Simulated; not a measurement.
# SnS2 (1T monolayer): converging the G0W0 gap

Aim: see how the G0W0 gap of SnS2 (1T monolayer) on PBE moves with empty bands and screening cutoff, and what each rung costs.

Calculated with an electronic-structure code; G0W0 on PBE, plane waves, PAW; PAW set soft_1.

### Step 1. The structure

The cell holds 3 atoms: 1 Sn and 2 S. Cell: a = 3.667 Å, b = 3.667 Å, c = 29.100 Å, α = 90.0°, β = 90.0°, γ = 120.0°. Vacuum lies along c.

The structure was relaxed with PBE-D3(BJ). The runs that relaxed it are not among those shown. The Coulomb interaction is cut off across the vacuum.

### Step 2. 180 empty bands, screening to 38 eV

G0W0 replaces the xc potential by the self-energy, built once from these orbitals. Only a window of levels is corrected, while the sums run over the empty bands that the input names. This step takes PAW set soft_1 files.

input.yaml

```yaml
crystal:
  lattice:
    - [3.6665370503, 0.0, 0.0]
    - [-1.8332685251, 3.1753142295, 0.0]
    - [0.0, 0.0, 29.1]
  atoms:
    - { symbol: Sn, position: [0.0, 0.0, 0.5] }
    - { symbol: S, position: [0.3333333333, 0.6666666667, 0.5509605656] }
    - { symbol: S, position: [0.6666666667, 0.3333333333, 0.4490394344] }
  periodic: [true, true, false]
kpoints:
  mp_grid: { grid: [6, 6, 1] }
hamiltonian:
  xc: pbe
  pseudopotentials: { kind: paw, paw: { folder: soft_1 } }
scf:
  occupations: { method: fixed }
gw:
  n_empty_bands: 180
  ecut_chi: 38
  qp_bands: [v2, c2]
  qp_kpoints: band_edges
  screening: { model: contour_deformation }
```

Command:

```sh
> dft run input.yaml --threads 3 --pin off --max-ram 92160MiB --backend cuda --events-out ev --progress --plain --runs-dir out --devices 1 --max-vram 13GiB
```

Numbers of over 12 decimals in the logs are rounded to 6 here.

What it wrote:

```text
GPUs: using 1 of 1 available (devices: 1).
Engine: dft, x86_64-unknown-linux-gnu
Pseudopotentials: kind: paw
Pseudopotential: Sn, paw, valence charge 14, recommended cutoff 420 eV (normal), soft_1/Sn.paw
Pseudopotential: S, paw, valence charge 6, recommended cutoff 420 eV (normal), soft_1/S.paw
Functional definition: PBE
  parameter kappa = 0.804
  parameter beta = 0.066725
  exchange = pbe_x(kappa = kappa, mu = beta*pi^2/3)
  correlation = pbe_c(beta = beta)
device memory: the entry about to start is reckoned to put 2.1 GiB on a device that reports 40.9 GiB free (of which the cap on the GPU budget leaves the run 13.0 GiB)
GPU FFT provider: cuFFT
GPU libraries: cuBLAS 13.8.2, cuFFT 12.4.0, cuSOLVER 12.3.4
Crystal: 3 atoms, lattice volume = 338.794 Å³
Basis set: ecut = 420 eV, 6577 PW (Γ)
Bands: 17, of which v1, the nominal top of the filled ones, is band 13 counted from 1 (12 counted from 0)
Symmetry: 12 space group operations
Space group: P-3m1 (ITA 164), of the structure as read, at distance tolerance 7.0e-5 Å
k-points: 7 of 36
Non-local potential: Sn, projectors of the file, l = 0: 2, l = 1: 2, l = 2: 2, l = 3: 1
Non-local potential: S, projectors of the file, l = 0: 2, l = 1: 2, l = 2: 1
PAW form: soft (Blöchl's): semilocal exchange-correlation on the pseudo side does not see the compensation charge
PAW one-centre angular grid: Sn, 590 points (default); XC on 64 Gauss nodes
PAW one-centre angular grid: S, 110 points (default); XC on 64 Gauss nodes
Initial density: superposition of atomic densities (neutral atoms: chi_scale 0, normalization atom)
Initial wavefunctions: pseudopotential atomic-orbital guess
GPU buffer pool allocated for 125000 grid points (all kernels)
GPU transforms: local potential and band sums: pruned to the plane-wave sphere, on 25×25×200
Functional: x = pbe(κ = 0.804, μ = 0.219515), c = pbe(β = 0.066725)
SCF iter   1: F=—  HF=-7830.068439 eV  |F-HF|=—  |Δ(HF+E_count)|=         —  Δρ=1.82e-2  dr2=1.80e0  ethr=3.10e-3  ⟨swp⟩=7.9  Hψ=771  notcnv=0  defer=13
preconditioner: auto → none  [insulator: Δε(μ)=2.060 eV  Ē_g=15.623 eV  n_scr=16 (ndim 8)  ℏωp=10.3 eV  f_vac=0.760  ε∞_Penn≈1.4]
SCF iter   2: F=—  HF=-7829.626850 eV  |F-HF|=—  |Δ(HF+E_count)|=   4.42e-1  Δρ=8.57e-3  dr2=3.86e-1  ethr=3.10e-3  ⟨swp⟩=5.0  Hψ=387  notcnv=0  defer=13
SCF iter   3: F=—  HF=-7829.549824 eV  |F-HF|=—  |Δ(HF+E_count)|=   7.70e-2  Δρ=4.37e-3  dr2=6.65e-2  ethr=1.48e-3  ⟨swp⟩=4.6  Hψ=276  notcnv=0  defer=13
SCF iter   4: F=—  HF=-7829.543097 eV  |F-HF|=—  |Δ(HF+E_count)|=   6.73e-3  Δρ=1.82e-3  dr2=7.66e-3  ethr=2.56e-4  ⟨swp⟩=3.7  Hψ=281  notcnv=0  defer=13
SCF iter   5: F=—  HF=-7829.543162 eV  |F-HF|=—  |Δ(HF+E_count)|=   6.44e-5  Δρ=3.37e-4  dr2=2.68e-4  ethr=2.94e-5  ⟨swp⟩=3.6  Hψ=202  notcnv=0  defer=14
SCF iter   6: F=—  HF=-7829.543259 eV  |F-HF|=—  |Δ(HF+E_count)|=   9.77e-5  Δρ=6.15e-5  dr2=9.69e-6  ethr=1.03e-6  ⟨swp⟩=2.7  Hψ=261  notcnv=0  defer=13
SCF iter   7: F=—  HF=-7829.543263 eV  |F-HF|=—  |Δ(HF+E_count)|=   3.67e-6  Δρ=2.77e-5  dr2=2.57e-6  ethr=3.73e-8  ⟨swp⟩=3.1  Hψ=271  notcnv=0  defer=14
SCF iter   8: F=—  HF=-7829.543262 eV  |F-HF|=—  |Δ(HF+E_count)|=   1.17e-6  Δρ=1.12e-5  dr2=3.70e-7  ethr=9.87e-9  ⟨swp⟩=2.6  Hψ=237  notcnv=0  defer=13
SCF iter   9: F=-7829.543262 eV  HF=-7829.543262 eV  |F-HF|=1.76e-8  |Δ(HF+E_count)|=   2.14e-7  Δρ=2.36e-6  dr2=1.65e-8  ethr=3.85e-10  ⟨swp⟩=16.7  Hψ=908  notcnv=0
SCF 1 converged in 9 iterations: F = -7829.543262 eV  dr2 = 1.65e-8
  greatest PAW one-centre occupation: 0.993 electrons in one spin orbital (limit 2), on the Sn atom at site 0 (counted from 0), in its partial waves of l = 2
device memory: the entry about to start is reckoned to put 2.7 GiB on a device that reports 40.8 GiB free (of which the cap on the GPU budget leaves the run 13.0 GiB)
NSCF: frozen V_eff on 7 k-points
the band table was solved once the SCF had ended and its energy, with any forces and stress, was formed, with the checks that follow a solve (1130 applications of the Hamiltonian). They found nothing against the state; the energy, forces and stress were not computed again (output.eigenvalues in the input reference)
device memory: the entry about to start is reckoned to put 4.3 GiB on a device that reports 38.6 GiB free (of which the cap on the GPU budget leaves the run 13.0 GiB)
NSCF: frozen V_eff on 7 k-points
G₀W₀ screening: q 1/7
[... further progress lines ...]
SCF converged after 9 iterations
Free energy (F): -7829.543262 eV
Harris-Foulkes:  -7829.543262 eV  (|F-HF|=1.76e-8)
Internal energy: -7829.543262 eV  (E = F + TS)
E sigma→0 (E₀):  -7829.543262 eV
Fermi energy:    -6.770208 eV
--- Per-component energies (eV) ---
  E_band       = -458.767656
  E_kinetic    = 378.613692
  E_local      = -32661.794450  (includes V_loc(G=0)·N_el)
  E_nonlocal   = 214.307781
  E_hartree    = 16100.180004
  E_xc         = -302.105708
  E_vxc        = -243.763001  (∫ρ·V_xc dr)
  E_paw        = -5589.121788  (= ΣΔE_a)
  E_vpaw       = -346.503970  (= ΣTr[D̂ρ^β])
  E_aug_tail   = 0.000294  (compensation charges beyond the density's cutoff)
  E_ewald      = 14030.376912
  E_smearing   = -0.000000  (= −TS)
  E_closure    = -0.000000  (closes the sum)
  Σ components = -7829.543262   (vs F -7829.543262, Δ=0.00e0)
--- Band table (eV; the first three rows and the last of 7) ---
  k-point 0: bands = [... 9 lower, -7.2344, -7.2344, -6.8573, -6.8573, -4.3409, -2.9107, -1.3065, -1.3065]
  k-point 1: bands = [... 9 lower, -7.8802, -7.8319, -7.4901, -6.7702, -3.8200, -2.0743, -1.1088, -0.7317]
  k-point 2: bands = [... 9 lower, -8.7779, -8.6638, -7.2879, -6.9260, -4.6829, -1.8231, -0.5612, -0.1576]
  k-point 6: bands = [... 9 lower, -10.2946, -9.8862, -7.4117, -7.4117, -4.1041, -0.6362, -0.6362, 0.7779]
--- G₀W₀: contour deformation, 6 samples at zero and on the imaginary axis and 3 off it, 36 q-points, 180 empty bands' worth ---
  eigenvalues of the whole cell's RPA ε∞ on this k-mesh (on a slab, of 1 + 4πα/V) = 1.1577, 2.4944, 2.4944; static W/v taken at q = 0 is 0.588373
  bands read: the sum over 193 bands ends inside a degenerate multiplet in 1 slot, whose members it reads at an even weight; the widest, k=6: bands 193 to 194 (counted from 1) at 1/2 each
  gw.qp_kpoints: band_edges: 7 of 7 stored k-points solved, in 1 pass; an edge of the gap read off the rows below is read off those points alone
    ik  band        ε_KS         Σx   Σc(E_QP)       V_xc       Z   E_QP_lin       E_QP  E_QP is
     0    12     -6.8573   -18.2716     2.1088   -15.9131  0.7386    -7.1084    -7.1069  root
     0    13     -6.8573   -18.2716     2.1088   -15.9131  0.7386    -7.1084    -7.1069  root
     0    14     -4.3409   -11.2663    -2.7179   -15.0482  0.7805    -3.2548    -3.2768  root
     0    15     -2.9107    -7.9464    -3.4670   -12.3089  0.7872    -1.9986    -2.0153  root
     1    12     -7.4901   -17.4301     2.6819   -14.2977  0.7234    -7.9472    -7.9406  root
     1    13     -6.7702   -18.2135     2.1191   -15.8452  0.7396    -7.0207    -7.0193  root
     1    14     -3.8200   -11.7468    -2.8978   -15.8492  0.7609    -2.5763    -2.6154  root
     1    15     -2.0743    -7.8058    -3.5186   -12.2592  0.7784    -1.1228    -1.1395  root
     2    12     -7.2879   -17.8036     2.5942   -14.7898  0.7265    -7.7128    -7.7075  root
     2    13     -6.9260   -18.1496     2.1833   -15.6807  0.7366    -7.2136    -7.2116  root
     2    14     -4.6829   -10.6644    -2.7492   -14.5070  0.7692    -3.5639    -3.5895  root
     2    15     -1.8231    -7.7585    -3.5668   -12.2731  0.7816    -0.8525    -0.8754  root
     3    12     -7.2735   -17.8558     2.5468   -14.8904  0.7265    -7.6974    -7.6921  root
     3    13     -7.0252   -18.1382     2.2227   -15.6127  0.7348    -7.3303    -7.3280  root
     3    14     -5.1940   -10.5565    -2.5865   -14.1816  0.7721    -4.1351    -4.1555  root
     3    15     -1.9845    -7.5357    -3.5496   -12.0153  0.7727    -1.0491    -1.0545  root
     4    12     -7.5683   -17.4097     2.3074   -14.7292  0.7263    -7.9458    -7.9413  root
     4    13     -7.1046   -17.8279     2.4617   -14.9832  0.7318    -7.4917    -7.4877  root
     4    14     -3.8747   -11.7381    -2.9192   -15.8858  0.7547    -2.6016    -2.6463  root
     4    15     -1.1845    -7.7179    -3.7408   -12.5058  0.7931    -0.0938    -0.1374  root
     5    12     -7.6083   -17.4742     2.4428   -14.6307  0.7225    -8.0145    -8.0089  root
     5    13     -7.1242   -17.9491     2.4700   -15.0952  0.7297    -7.5122    -7.5081  root
     5    14     -4.3345   -11.2731    -2.7617   -15.1988  0.7603    -3.1365    -3.1705  root
     5    15     -1.0244    -7.7602    -3.7014   -12.4914  0.7799     0.0377     0.0054  root
     6    12     -7.4117   -17.7225     2.5303   -14.7856  0.7239    -7.8234    -7.8182  root
     6    13     -7.4117   -17.7225     2.5303   -14.7856  0.7239    -7.8234    -7.8182  root
     6    14     -4.1041   -11.1422    -2.9005   -15.2340  0.7562    -2.8732    -2.9129  root
     6    15     -0.6362    -7.7875    -3.7884   -12.6442  0.7755     0.4747     0.4321  root
```

It took 16 s on 1 × NVIDIA H100 80GB HBM3 (shared by 6 runs) with 3 threads of AMD EPYC 7R13 (Zen 3), shared host; peak memory 1.3 GiB.

Numbers from this step:

| Property | Result |
| --- | --- |
| bands summed | 193 |
| plane waves in the screening matrix | 167 |
| q-points in the mesh | 36 |
| G0W0 gap on the mesh | 2.864 eV |
| k of the valence top | 0, 0.1667, 0 |
| k of the conduction bottom | 0, -0.5, 0 |
| starting gap on the mesh | 1.576 eV |
| Z at the valence top | 0.7396 |
| Z at the conduction bottom | 0.7721 |
| least direct G0W0 gap on the computed points | 3.173 eV |

The gap on the mesh goes from 1.58 eV to 2.86 eV, a correction of +1.29 eV. Between the two edge states, bare exchange in place of the xc potential would open the gap by 5.99 eV, and correlation takes back 4.71 eV.

### Step 3. 450 empty bands, screening to 70 eV

Bands and screening cutoff are moved together, since each hides the error of the other.

input.yaml, as its differences from that of step 2:

```diff
@@ -17,5 +17,6 @@
   occupations: { method: fixed }
+  convergence: { dr2_threshold: 1.0e-10 }
 gw:
-  n_empty_bands: 180
-  ecut_chi: 38
+  n_empty_bands: 450
+  ecut_chi: 70.0
   qp_bands: [v2, c2]
```

What it wrote:

```text
GPUs: using 1 of 1 available (devices: 1).
[...]
GPU FFT provider: cuFFT
GPU libraries: cuBLAS 13.8.2, cuFFT 12.4.0, cuSOLVER 12.3.4
Crystal: 3 atoms, lattice volume = 338.794 Å³
Basis set: ecut = 420 eV, 6577 PW (Γ)
Bands: 17, of which v1, the nominal top of the filled ones, is band 13 counted from 1 (12 counted from 0)
Symmetry: 12 space group operations
[...]
k-points: 7 of 36
[...]
GPU buffer pool allocated for 125000 grid points (all kernels)
[...]
SCF iter   1: F=—  HF=-7830.068439 eV  |F-HF|=—  |Δ(HF+E_count)|=         —  Δρ=1.82e-2  dr2=1.80e0  ethr=3.10e-3  ⟨swp⟩=7.9  Hψ=771  notcnv=0  defer=13
[...]
SCF iter  11: F=-7829.543262 eV  HF=-7829.543262 eV  |F-HF|=5.46e-11  |Δ(HF+E_count)|=  2.74e-10  Δρ=1.20e-7  dr2=5.97e-11  ethr=1.00e-12  ⟨swp⟩=16.9  Hψ=903  notcnv=0
SCF 1 converged in 11 iterations: F = -7829.543262 eV  dr2 = 5.97e-11
[...]
NSCF: frozen V_eff on 7 k-points
[...]
G₀W₀ screening: q 1/7
[... further progress lines ...]
SCF converged after 11 iterations
Free energy (F): -7829.543262 eV
[...]
Internal energy: -7829.543262 eV  (E = F + TS)
E sigma→0 (E₀):  -7829.543262 eV
Fermi energy:    -6.770367 eV
[...]
--- Band table (eV; the first three rows and the last of 7) ---
  k-point 0: bands = [... 9 lower, -7.2345, -7.2345, -6.8574, -6.8574, -4.3411, -2.9108, -1.3067, -1.3067]
  k-point 1: bands = [... 9 lower, -7.8803, -7.8320, -7.4902, -6.7704, -3.8202, -2.0745, -1.1090, -0.7319]
  k-point 2: bands = [... 9 lower, -8.7781, -8.6639, -7.2881, -6.9261, -4.6830, -1.8233, -0.5613, -0.1578]
  k-point 6: bands = [... 9 lower, -10.2948, -9.8864, -7.4118, -7.4118, -4.1043, -0.6364, -0.6364, 0.7778]
[...]
0    12     -6.8574   -18.2716     1.8323   -15.9131  0.7305    -7.3906    -7.3836  root
     0    13     -6.8574   -18.2716     1.8323   -15.9131  0.7305    -7.3906    -7.3836  root
     0    14     -4.3411   -11.2663    -3.0014   -15.0483  0.7745    -3.5499    -3.5605  root
     0    15     -2.9108    -7.9464    -3.6913   -12.3089  0.7840    -2.2311    -2.2397  root
     1    12     -7.4902   -17.4302     2.4317   -14.2977  0.7182    -8.2076    -8.1910  root
     1    13     -6.7704   -18.2135     1.8369   -15.8452  0.7315    -7.3084    -7.3017  root
     1    14     -3.8202   -11.7468    -3.2290   -15.8492  0.7544    -2.9284    -2.9468  root
     1    15     -2.0745    -7.8058    -3.7603   -12.2593  0.7752    -1.3723    -1.3813  root
[...]
6    12     -7.4118   -17.7225     2.2853   -14.7857  0.7179    -8.0775    -8.0633  root
     6    13     -7.4118   -17.7225     2.2853   -14.7857  0.7179    -8.0775    -8.0633  root
     6    14     -4.1043   -11.1423    -3.2148   -15.2340  0.7501    -3.2086    -3.2273  root
     6    15     -0.6364    -7.7876    -4.0478   -12.6443  0.7710     0.1932     0.1725  root
```

Wall time 23 s (1 × NVIDIA H100 80GB HBM3 (shared by 6 runs) with 3 threads); peak memory 1.8 GiB.

Numbers from this step:

- bands summed: 463
- plane waves in the screening matrix: 477
- q-points in the mesh: 36
- G0W0 gap on the mesh: 2.857 eV
- k of the valence top: 0, 0.1667, 0
- k of the conduction bottom: 0, -0.5, 0
- starting gap on the mesh: 1.576 eV
- Z at the valence top: 0.7315
- Z at the conduction bottom: 0.7670
- least direct G0W0 gap on the computed points: 3.149 eV

Against the run with 6×6×1 mesh, 180 empty bands, screening to 38 eV, PAW set soft_1 files, the gap moves by −0.007 eV.

### Step 4. Convergence and cost

Times are wall times on 1 × NVIDIA H100 80GB HBM3 (shared by 6 runs) with 3 threads of AMD EPYC 7R13 (Zen 3), shared host, good to a factor of about two.

| mesh | files | frequency | bands summed | cutoff (eV) | start (eV) | G0W0 (eV) | time | host memory (GiB) |
| --- | --- | --- | --- | --- | --- | --- | --- | --- |
| 6×6×1 | PAW set soft_1 | contour deformation | 193 | 38 | 1.576 | 2.864 | 16 s | 1.3 |
| 6×6×1 | PAW set soft_1 | contour deformation | 463 | 70 | 1.576 | 2.857 | 23 s | 1.8 |

How the two edges are built up, in eV (the quasiparticle level is the starting level plus Σx plus Σc less Vxc):

| run | edge | start | Σx | Σc | Vxc | Z | QP |
| --- | --- | --- | --- | --- | --- | --- | --- |
| 193 bands | valence top | -6.77 | -18.21 | 2.12 | -15.85 | 0.74 | -7.02 |
| 193 bands | conduction bottom | -5.19 | -10.56 | -2.59 | -14.18 | 0.77 | -4.16 |
| 463 bands | valence top | -6.77 | -18.21 | 1.84 | -15.85 | 0.73 | -7.30 |
| 463 bands | conduction bottom | -5.19 | -10.56 | -2.88 | -14.18 | 0.77 | -4.44 |

### Step 5. Summary of results

| Quantity | Value |
| --- | --- |
| 193 bands, 38 eV | 2.864 eV |
| 463 bands, 70 eV | 2.857 eV |
| estimated limit in bands and cutoff | 2.85 eV |
| mesh and start | 6×6×1, PBE |

A line in one over the bands through the two rungs gives 2.85 eV, −0.01 eV from the top rung; with two points alone it is an unchecked estimate. The rungs stand 0.01 eV (193 bands) and 0.01 eV (463 bands) from it. From 193 to 463 bands the gap moves by −0.01 eV. Σc changes by −0.28 eV at the valence top and −0.29 eV at the conduction bottom, so the levels themselves move more than the gap between them. The mesh in the plane is coarse for a sheet; gap and any exciton binding can still move on denser ones. The many-body steps are scalar-relativistic: spin-orbit coupling is not in them.

[Paths, hosts, dates, memory and timing lines, banners, echoed tables and standing remarks are left out of the program output.]

[Logs are printed without paths, hosts, clocks, repeated set-up lines and the standing remarks that a program may print on its own settings, such as how far it seeks lower states.]

[Runs of the session that timed out or met a known fault of the program may be left out.]

[Cells called generated may have been cut or substituted from an entry of the Crystallography Open Database or the Materials Project.]

[Hosts, paths, dates, database ids (printed as entryN), source tags and the programs' standing remarks are cut or masked in the printed files.]
